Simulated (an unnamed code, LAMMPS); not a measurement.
# Ionic liquid triethylsulfonium BF4- with Li salt at 350 K (168 atoms): cheaper and dearer calculations compared, part 2 of 3

One fixed geometry of ionic liquid triethylsulfonium BF4- with Li salt at 350 K (168 atoms) is solved on a ladder of settings. A setting counts as converged where the r.m.s. difference of forces stays under 1 % of the r.m.s. force.

unnamed code; Kohn-Sham DFT, PBE+D4, PAW (set soft_2), plane waves.

The cell: 36 C, 6 S, 90 H, 7 B, 28 F and 1 Li. The network of contacts between molecules at the start is that of the classical potential that made the cell. The density was typed from a rule of thumb and may lie off the real one at this temperature. The Brillouin zone is sampled at Γ only, in a cell whose shortest periodic width is 12 Å.

So far. Step 4 (Functional LDA (no dispersion)): Forces differ from the reference by 253 meV/Å r.m.s., 25 % of their size; the pressure by -2.0 GPa and the gap by +0.066 eV.

### Step 5. R2SCAN+rVV10 (500 eV)

The model changes to r2SCAN+rVV10: the semilocal functional is swapped along with the treatment of dispersion, so the differences belong to both. Besides, the cutoff goes from 420 to 500 eV.

This step: Kohn-Sham DFT, r2SCAN+rVV10, PAW (set soft_2), plane waves (unnamed code).

File input.yaml:

```yaml
crystal:
  lattice:
    - [12.11846, 0.0, 0.0]
    - [0.0, 12.11846, 0.0]
    - [0.0, 0.0, 12.11846]
  atoms:
    [... the 168 atom lines of step 3 ...]
kpoints:
  mp_grid: { grid: [1, 1, 1] }
hamiltonian:
  xc: r2scan
  dispersion: rvv10
scf:
  occupations: { method: fermi_dirac, width: 0.05 }
output:
  forces: true
  stress: true
  populations: true
  dos:
    method: { smearing: { sigma: 0.1 } }
    de: 0.1
    projected: { site_lists: { B: [B], C: [C], F: [F], H: [H], Li: [Li] } }
  eigenvalues: true
```

Started as:

```sh
> dft run input.yaml --threads 8 --pin off --max-ram 15872MiB --backend cpu --events-out ev --progress --plain --runs-dir out
```

Numbers of over 12 decimals in the logs are rounded to 6 here.

The log of the run:

```text
[...]
Crystal: 168 atoms, lattice volume = 1779.682 Å³
Basis set: ecut = 500 eV, 45145 PW (Γ), exchange–correlation on 400×400×400 points (64 copies of the dense FFT grid, shifted against one another)
Bands: 413, of which v1, the nominal top of the filled ones, is band 245 counted from 1 (244 counted from 0)
Symmetry: 1 space group operations
[...]
k-points: 1
[... 7 lines on functional and potentials left out ...]
rVV10 density: all electrons in the spheres
[...]
SCF iter   1: F=—  HF=-39923.851107 eV  |F-HF|=—  |Δ(HF+E_count)|=         —  Δρ=7.84e-3  dr2=1.81e0  dr2_τ=1.06e1  ethr=1.77e-3  ⟨swp⟩=5.0  Hψ=1738  notcnv=0  defer=138
[...]
SCF iter   9: F=—  HF=-39922.153643 eV  |F-HF|=—  |Δ(HF+E_count)|=   7.65e-7  Δρ=2.92e-6  dr2=1.43e-7  dr2_τ=1.08e-8  ethr=4.07e-10  ⟨swp⟩=2.0  Hψ=493  notcnv=0  defer=162
SCF iter  10: F=-39922.153643 eV  HF=-39922.153643 eV  |F-HF|=2.23e-8  |Δ(HF+E_count)|=   3.07e-7  Δρ=9.61e-7  dr2=1.70e-8  dr2_τ=1.41e-9  ethr=2.04e-11  ⟨swp⟩=20.0  Hψ=3135  notcnv=0
SCF 1 converged in 10 iterations: F = -39922.153643 eV  dr2 = 1.70e-8
[...]
SCF converged after 10 iterations
Free energy (F): -39922.153643 eV
[...]
Internal energy: -39922.153643 eV  (E = F + TS)
E sigma→0 (E₀):  -39922.153643 eV
Fermi energy:    0.391890 eV
[...]
Σ components = -39922.153643   (vs F -39922.153643, Δ=0.00e0)
--- Forces (eV/Å), atoms counted from 1 ---
  atom   1  C     -1.23552161    -0.98201467    -1.10629224
  atom   2  C      0.22471557     0.61971456     1.28825199
  atom   3  S      1.56827632     2.50211943    -0.19848980
  atom   4  C     -1.09412213    -0.76832484     0.99143656
[...]
atom 168  Li     0.11380318     0.20909224    -0.44338211
  max |Σ_I F_I| component: 4.29e-5 eV/Å
--- Stress (GPa, compression-positive) ---
       -0.693168       0.128717      -0.560625
        0.128717      -0.796980      -0.029622
       -0.560627      -0.029624       1.864126
  P = ⅓ Tr σ = 0.1247 GPa (1.247 kbar)
--- Band table (eV) ---
[...]
--- Löwdin populations: 168 sites ---
  site symbol       q [e]
     0      C      4.4284
     1      C      4.3240
     2      S      5.2187
[...]
167     Li      2.1781
  spilling = 0.011210 (of n_electrons = 490.000000)
```

The job ended after 1.9 min (8 threads of Intel Xeon Platinum 8259CL at 2.50GHz (Skylake/Cascade Lake), shared host; peak memory 6.4 GiB; 15 min of CPU time).

Keys that differ from the reference: hamiltonian.dispersion = "rvv10" and hamiltonian.xc = "r2scan".

Forces differ from the reference by 144 meV/Å r.m.s., 14 % of their size; the pressure by -1.7 GPa and the gap by +0.58 eV. It took 1.9 min and 10 cycles; the reference's time can't be set against it, since the two runs asked for unlike analyses.

### Step 6. Cutoff 200 eV

A lower cutoff means fewer plane waves; the question is what that does to the forces. It goes from 420 to 200 eV.

This step: Kohn-Sham DFT, PBE+D4, PAW (set soft_2), plane waves (unnamed code).

input.yaml, the sections that differ from step 5:

```yaml
hamiltonian:
  xc: pbe
  dispersion: d4
output:
  forces: true
  stress: true
  populations: true
  dos:
    method: { smearing: { sigma: 0.08 } }
    de: 0.1
    projected: { site_lists: { B: [B], C: [C], F: [F], H: [H], Li: [Li] } }
  eigenvalues: true
basis:
  ecutwfc: "200 eV"
# crystal, kpoints, scf: as in step 5
```

The log of the run:

```text
Warning: basis.ecutwfc = 200 eV is below the records' recommended 420 eV, and the density's cutoff is lower with it unless basis.ecutrho_ratio is high enough to keep the records' density cutoff: compare with a run at a higher cutoff
[...]
Crystal: 168 atoms, lattice volume = 1779.682 Å³
Basis set: ecut = 200 eV, 11459 PW (Γ), exchange–correlation on 120×120×120 points (8 copies of the dense FFT grid, shifted against one another)
Bands: 413, of which v1, the nominal top of the filled ones, is band 245 counted from 1 (244 counted from 0)
Symmetry: 1 space group operations
[...]
k-points: 1
[...]
SCF iter   1: F=—  HF=-39506.457748 eV  |F-HF|=—  |Δ(HF+E_count)|=         —  Δρ=1.22e-1  dr2=8.97e1  ethr=1.77e-3  ⟨swp⟩=6.0  Hψ=1860  notcnv=0  defer=66
[...]
SCF iter  10: F=-39472.443077 eV  HF=-39472.443077 eV  |F-HF|=3.70e-8  |Δ(HF+E_count)|=   2.34e-7  Δρ=1.97e-6  dr2=5.39e-8  ethr=2.04e-11  ⟨swp⟩=16.0  Hψ=2688  notcnv=0
SCF 1 converged in 10 iterations: F = -39472.443077 eV  dr2 = 5.39e-8
[...]
SCF converged after 10 iterations
Free energy (F): -39472.443077 eV
[...]
Internal energy: -39472.443077 eV  (E = F + TS)
E sigma→0 (E₀):  -39472.443077 eV
Fermi energy:    0.508752 eV
[...]
--- Forces (eV/Å), atoms counted from 1 ---
  atom   1  C     -0.07246297    -1.83435501    -0.84269541
  atom   2  C     -0.44489732     1.50909373     1.11980025
  atom   3  S      1.32248174     1.94414200     0.66614883
  atom   4  C     -1.09599110    -0.99845315    -0.15340807
  atom   5  C     -1.44015509     0.60822525     0.86487967
  atom   6  C     -0.01016577     1.17633483    -2.61000670
  atom   7  C     -0.28570583    -1.97536774     2.09013934
  atom   8  H      0.74323112     0.07941134    -0.23180442
  atom   9  H      1.05402622    -0.33724728     0.95136939
  atom  10  H     -0.03591840    -0.32464251    -0.89003199
  atom  11  H     -0.49002138    -0.72426873     0.35137001
  atom  12  H     -0.66406814     1.10111935     0.38764699
  atom  13  H     -0.39558119     0.39293477     0.37046722
  atom  14  H      0.75702294    -0.12611290    -0.19968444
[...]
atom 167  F     -1.02455412    -0.40897837    -0.82302704
  atom 168  Li     0.13538314     0.25328578    -0.46267711
  max |Σ_I F_I| component: 1.11e-3 eV/Å
--- Stress (GPa, compression-positive) ---
        1.822262      -0.102320      -0.315156
       -0.102320       1.688586      -0.173956
       -0.315156      -0.173955       4.498756
  P = ⅓ Tr σ = 2.6699 GPa (26.699 kbar)
--- Band table (eV) ---
[...]
--- Löwdin populations: 168 sites ---
  site symbol       q [e]
     0      C      4.4346
     1      C      4.3260
     2      S      5.2316
[...]
167     Li      2.1597
  spilling = 0.010525 (of n_electrons = 490.000000)
```

Run time: 8.4 s. Hardware: 8 threads; peak memory 1.2 GiB.

The program notes that the cutoff lies under the one recommended for these potentials.

Forces differ from the reference by 439 meV/Å r.m.s., 44 % of their size, far over a tolerance of 1 %; the energy by +2265 meV/atom, the pressure by +0.81 GPa and the gap by +0.55 eV. The setting is coarser than the default on purpose.

### Step 7. Own harder PAW set (1050 eV)

Another set of potentials is tried, to see how much of the result hangs on them. Both sets freeze the same number of core electrons. Besides, the cutoff goes from 420 to 1050 eV.

This step: Kohn-Sham DFT, PBE+D4, PAW (dft set), plane waves (unnamed code).

input.yaml, the sections that differ from step 6:

```yaml
hamiltonian:
  xc: pbe
  dispersion: d4
  pseudopotentials: { kind: paw, source: dft }
output:
  forces: true
  stress: true
  populations: true
  dos:
    method: { smearing: { sigma: 0.15 } }
    de: 0.1
    projected: { site_lists: { B: [B], C: [C], F: [F], H: [H], Li: [Li] } }
  eigenvalues: true
# crystal, kpoints, scf: as in step 6
# basis: removed
```

The log of the run:

```text
[...]
Crystal: 168 atoms, lattice volume = 1779.682 Å³
Basis set: ecut = 1050 eV, 137545 PW (Γ), exchange–correlation on 288×288×288 points (8 copies of the dense FFT grid, shifted against one another)
Bands: 413, of which v1, the nominal top of the filled ones, is band 245 counted from 1 (244 counted from 0)
Symmetry: 1 space group operations
[...]
k-points: 1
[...]
SCF iter   1: F=—  HF=-39938.524229 eV  |F-HF|=—  |Δ(HF+E_count)|=         —  Δρ=1.12e-1  dr2=2.53e2  ethr=3.10e-3  ⟨swp⟩=7.0  Hψ=2059  notcnv=0  defer=126
[...]
SCF iter  11: F=—  HF=-39853.081522 eV  |F-HF|=—  |Δ(HF+E_count)|=   6.51e-7  Δρ=3.50e-6  dr2=1.74e-7  ethr=2.24e-10  ⟨swp⟩=2.0  Hψ=493  notcnv=0  defer=164
SCF iter  12: F=-39853.081522 eV  HF=-39853.081522 eV  |F-HF|=7.03e-9  |Δ(HF+E_count)|=   4.58e-8  Δρ=1.24e-6  dr2=1.90e-8  ethr=2.04e-11  ⟨swp⟩=20.0  Hψ=3947  notcnv=0
SCF 1 converged in 12 iterations: F = -39853.081522 eV  dr2 = 1.90e-8
[...]
SCF converged after 12 iterations
Free energy (F): -39853.081522 eV
[...]
Internal energy: -39853.081522 eV  (E = F + TS)
E sigma→0 (E₀):  -39853.081522 eV
Fermi energy:    0.629112 eV
[...]
Σ components = -39853.081522   (vs F -39853.081522, Δ=0.00e0)
--- Forces (eV/Å), atoms counted from 1 ---
  atom   1  C     -1.27249156    -0.92418403    -1.04529749
  atom   2  C      0.19026400     0.49402657     1.12761493
  atom   3  S      1.46298553     2.31417790    -0.05820504
  atom   4  C     -0.97395395    -0.74272347     1.08986724
[...]
atom 168  Li     0.07834436     0.19301423    -0.42164622
  max |Σ_I F_I| component: 1.14e-4 eV/Å
--- Stress (GPa, compression-positive) ---
        1.084894       0.159488      -0.531737
        0.159488       0.946999      -0.000920
       -0.531737      -0.000920       3.511997
  P = ⅓ Tr σ = 1.8480 GPa (18.480 kbar)
--- Band table (eV) ---
[...]
--- Löwdin populations: 168 sites ---
  site symbol       q [e]
     0      C      4.4163
     1      C      4.3189
     2      S      5.2173
[...]
167     Li      2.1905
  spilling = 0.011290 (of n_electrons = 490.000000)
```

Elapsed: 57 s, on 8 threads; peak memory 8.8 GiB.

Keys that differ from the reference: hamiltonian.pseudopotentials.kind = "paw" and hamiltonian.pseudopotentials.source = "dft".

Forces differ from the reference by 4.6 meV/Å r.m.s., 0.46 % of their size. It took 57 s and 12 cycles; the reference's time can't be set against it, since the two runs asked for unlike analyses.

### Step 8. A repeat

The input is that of the reference in all keys that bear on the result, so the run is a repeat.

This step: Kohn-Sham DFT, PBE+D4, PAW (set soft_2), plane waves (unnamed code).

input.yaml: that of step 7 with these lines changed.

```diff
@@ -12,3 +12,2 @@
   dispersion: d4
-  pseudopotentials: { kind: paw, source: dft }
 scf:
@@ -20,3 +19,3 @@
   dos:
-    method: { smearing: { sigma: 0.15 } }
+    method: { smearing: { sigma: 0.1 } }
     de: 0.1
```

The log of the run:

```text
[...]
Crystal: 168 atoms, lattice volume = 1779.682 Å³
Basis set: ecut = 420 eV, 34889 PW (Γ), exchange–correlation on 180×180×180 points (8 copies of the dense FFT grid, shifted against one another)
Bands: 413, of which v1, the nominal top of the filled ones, is band 245 counted from 1 (244 counted from 0)
Symmetry: 1 space group operations
[...]
k-points: 1
[...]
SCF iter   1: F=—  HF=-39853.291920 eV  |F-HF|=—  |Δ(HF+E_count)|=         —  Δρ=4.79e-3  dr2=1.16e0  ethr=1.77e-3  ⟨swp⟩=5.0  Hψ=1738  notcnv=0  defer=127
[...]
SCF iter  10: F=-39852.884892 eV  HF=-39852.884892 eV  |F-HF|=5.68e-9  |Δ(HF+E_count)|=   1.76e-8  Δρ=9.07e-7  dr2=1.46e-8  ethr=2.04e-11  ⟨swp⟩=17.0  Hψ=3060  notcnv=0
SCF 1 converged in 10 iterations: F = -39852.884892 eV  dr2 = 1.46e-8
[...]
SCF converged after 10 iterations
Free energy (F): -39852.884892 eV
[...]
Internal energy: -39852.884892 eV  (E = F + TS)
E sigma→0 (E₀):  -39852.884892 eV
Fermi energy:    0.629788 eV
[...]
--- Forces (eV/Å), atoms counted from 1 ---
  atom   1  C     -1.28027328    -0.92449914    -1.04479388
  atom   2  C      0.18950334     0.48575758     1.12488661
  atom   3  S      1.46359983     2.31777675    -0.05871694
  atom   4  C     -0.97173303    -0.74653092     1.09691536
  atom   5  C     -1.47386831     0.02930504    -0.48132615
  atom   6  C     -1.22387810     0.74355088    -2.37781245
  atom   7  C      1.01818829    -1.43840841     2.86790487
  atom   8  H      0.81380489     0.06125687    -0.23712269
  atom   9  H      1.08631209    -0.23149207     1.06111014
  atom  10  H     -0.00699890    -0.29253115    -0.99629227
  atom  11  H     -0.49284405    -0.84026040     0.49015115
  atom  12  H     -0.64736074     1.09414546     0.39901129
  atom  13  H     -0.34658319     0.44318541     0.39633056
  atom  14  H      0.70339313    -0.15215462    -0.18292659
[...]
atom 167  F     -0.55346336    -0.65744783    -0.85343621
  atom 168  Li     0.07902173     0.19149163    -0.42030676
  max |Σ_I F_I| component: 3.68e-5 eV/Å
--- Stress (GPa, compression-positive) ---
        1.099466       0.164207      -0.532104
        0.164210       0.961871       0.000598
       -0.532105       0.000600       3.526894
  P = ⅓ Tr σ = 1.8627 GPa (18.627 kbar)
--- Band table (eV) ---
[...]
--- Löwdin populations: 168 sites ---
  site symbol       q [e]
     0      C      4.4346
     1      C      4.3317
     2      S      5.2154
[...]
167     Li      2.1857
  spilling = 0.011269 (of n_electrons = 490.000000)
```

Run time: 15 s. Hardware: 8 threads; peak memory 2.6 GiB.

Forces differ from the reference by 0 meV/Å r.m.s., 0 % of their size.

### Step 9. All settings compared

Each row is set against the plane-wave reference (Kohn-Sham DFT, PBE+D4, PAW (set soft_2), plane waves; r.m.s. force component 1.00 eV/Å). Energies are set beside the reference only for runs with its functional, potentials and electron count. The program adds a Pulay correction for the finite basis to its stress, so pressure follows the cutoff otherwise than in a code without one. Times are for 8 threads of Intel Xeon Platinum 8259CL at 2.50GHz (Skylake/Cascade Lake), shared host. The reference's time includes ELF and grids, which some other runs skip.

```csv
run,"Δ force, r.m.s. (meV/Å)",share of r.m.s. force (%),Δ energy (meV/atom),Δ pressure (GPa),Δ gap (eV),cycles,time,host memory (GiB)
reference,-,-,-,-,-,10,22 s,2.6
functional LDA (no dispersion),253,25.3,-,-2.04,0.0658,10,14 s,2.4
r2SCAN+rVV10 (500 eV),144,14.4,-,-1.74,0.584,10,1.9 min,6.4
cutoff 200 eV,439,43.9,2265,0.807,0.547,10,8.4 s,1.2
own harder PAW set (1050 eV),4.58,0.458,-,-0.0148,-0.0015,12,57 s,8.8
repeat of the reference,0,0,0,0,0,10,15 s,2.6
```

### Step 10. What the reference run shows

With the settings judged, the reference run is read for its physics.

Neighbours are counted within 1.34 Å (H-C), 1.85 Å (C-C), 2.21 Å (C-S), 1.72 Å (F-B), 2.16 Å (F-Li).

Length of the force by element and coordination:

```csv
element,coordination,atoms,mean length of the force (eV/Å),spread,least,most
B,all,7,2.83,1.33,0.647,4.46
C,all,36,2.02,0.917,0.278,4.66
F,all,28,1.55,0.671,0.418,2.91
F,1,25,1.54,0.701,0.418,2.91
F,2,3,1.60,0.321,1.25,2.03
H,all,90,1.08,0.594,0.289,3.32
Li,all,1,0.469,0,0.469,0.469
S,all,6,2.62,0.372,2.08,3.16
```

Löwdin charges by element and coordination (they lack the spilled electrons, 0.033 e an atom on average):

```csv
element,coordination,atoms,mean charge (e),spread,least,most
B,all,7,0.880,0.0043,0.874,0.886
C,all,36,-0.395,0.0585,-0.467,-0.313
F,all,28,-0.391,0.0235,-0.451,-0.349
F,1,25,-0.388,0.0236,-0.451,-0.349
F,2,3,-0.411,0.0064,-0.419,-0.404
H,all,90,0.213,0.0231,0.159,0.26
Li,all,1,0.814,0,0.814,0.814
S,all,6,0.764,0.0342,0.720,0.819
```

States in the cell by windows of 1 eV, zero at the Fermi level; the larger projections on atomic orbitals stand beside the total:

```csv
from (eV),to (eV),total,F p,C p,H s,C s
-18,-17,3.0,0.0,0.4,0.4,1.0
-17,-16,0.0,0.0,0.0,0.0,0.0
-16,-15,18.4,0.0,1.3,4.5,11.2
-15,-14,5.6,0.0,0.4,1.4,3.4
-14,-13,12.0,0.0,2.1,2.7,4.9
-13,-12,0.0,0.0,0.0,0.0,0.0
-12,-11,22.4,0.0,4.5,7.3,8.5
-11,-10,13.6,0.0,3.3,4.1,4.0
-10,-9,0.0,0.0,0.0,0.0,0.0
-9,-8,26.2,7.8,9.6,3.5,0.3
-8,-7,44.3,9.7,20.2,7.4,0.5
-7,-6,46.8,23.2,12.0,4.5,0.2
-6,-5,45.2,5.4,25.0,9.3,0.2
-5,-4,84.9,35.0,27.1,15.8,0.2
-4,-3,64.5,39.8,12.8,8.4,0.1
-3,-2,31.6,30.0,0.8,0.5,0.0
-2,-1,4.5,4.5,0.0,0.0,0.0
-1,1,0.0,0.0,0.0,0.0,0.0
1,2,2.2,0.0,0.6,0.2,0.3
2,3,19.7,0.0,5.8,1.4,2.3
3,4,6.3,0.0,1.5,1.6,0.7
4,5,21.8,0.1,4.3,7.0,2.1
```

Between -26 and -18 eV lie 65 more states.

Not all projections were asked for or kept, so they needn't add up to the total.

The levels nearest the highest filled one (over half full), pooled over k-points and spins:

```csv
level less the highest filled one (eV),occupation
-0.427,2
-0.354,2
-0.266,2
-0.246,2
-0.149,2
0,2
3.60,0
3.89,0
4.01,0
4.13,0
4.17,0
4.25,0
```

Valence density in the ac plane at fractional y = 0.278, with atoms of H and S and C and B and F within 0.2 Å of it. It is the smooth field of the valence electrons, not physical close to the nuclei.

Values in units of 1e0 e/Å³, 13 rows by 16 columns, each cell a mean:
```
0.1 0.9 0.5 0.0 0.0 0.2 1.0 1.5 0.9 0.1 0.1 0.6 0.5 0.5 0.5 0.1
0.0 0.1 0.0 0.0 0.1 0.6 1.0 0.6 0.2 0.0 0.0 0.0 0.2 0.1 0.0 0.0
0.0 0.0 0.0 0.0 0.2 0.9 0.8 1.0 1.0 0.4 0.0 0.0 0.0 0.0 0.0 0.0
0.0 0.0 0.0 0.0 0.0 0.2 0.3 0.9 1.5 0.4 0.0 0.0 0.0 0.1 0.0 0.0
0.0 0.0 0.0 0.0 0.0 0.0 0.3 1.4 1.4 0.3 0.0 0.0 0.2 0.6 0.2 0.0
0.1 0.0 0.0 0.0 0.0 0.0 0.2 0.7 1.1 0.6 0.0 0.1 1.1 0.8 0.4 0.4
0.2 0.0 0.0 0.1 0.0 0.0 0.1 0.0 0.1 0.0 0.0 0.1 0.4 0.2 0.5 1.1
0.2 0.5 0.1 0.0 0.0 0.5 1.9 0.3 0.0 0.0 0.0 0.0 0.1 0.1 0.2 0.1
0.3 0.9 0.2 0.0 0.0 0.4 1.6 0.6 0.3 0.1 0.1 0.2 0.4 1.1 1.1 0.2
0.1 0.1 0.1 0.0 0.0 0.3 1.7 0.8 0.3 0.0 0.1 0.7 0.5 0.7 1.2 0.2
0.0 0.1 0.1 0.0 0.0 1.0 7.4 1.4 0.1 0.0 0.0 0.4 0.2 0.1 0.2 0.1
0.0 0.0 0.0 0.0 0.0 0.1 0.3 0.1 0.0 0.0 0.0 0.1 0.1 0.1 0.1 0.0
0.1 0.3 0.2 0.0 0.0 0.2 0.6 0.4 0.2 0.0 0.3 1.4 0.7 0.7 1.5 0.4
```
Columns run along a (12.1 Å), rows up along c (12.1 Å). Atoms in or near the plane, at fractional coordinates: H at (0.11, 0.97), H at (0.77, 0.54), H at (0.72, 0.22), H at (0.08, 0.37), S at (0.38, 0.82), C at (0.51, 0.75), C at (0.49, 0.63), H at (0.51, 0.97), H at (0.56, 0.57), B at (0.80, 0.99), B at (0.47, 0.30), F at (0.40, 0.20).

[end of part 2 of 3]

[Logs are printed without paths, hosts, clocks, repeated set-up lines and the standing remarks that a program may print on its own settings, such as how far it seeks lower states.]

[Hosts, paths, dates, database ids (printed as entryN), source tags and the programs' standing remarks are cut or masked in the printed files.]
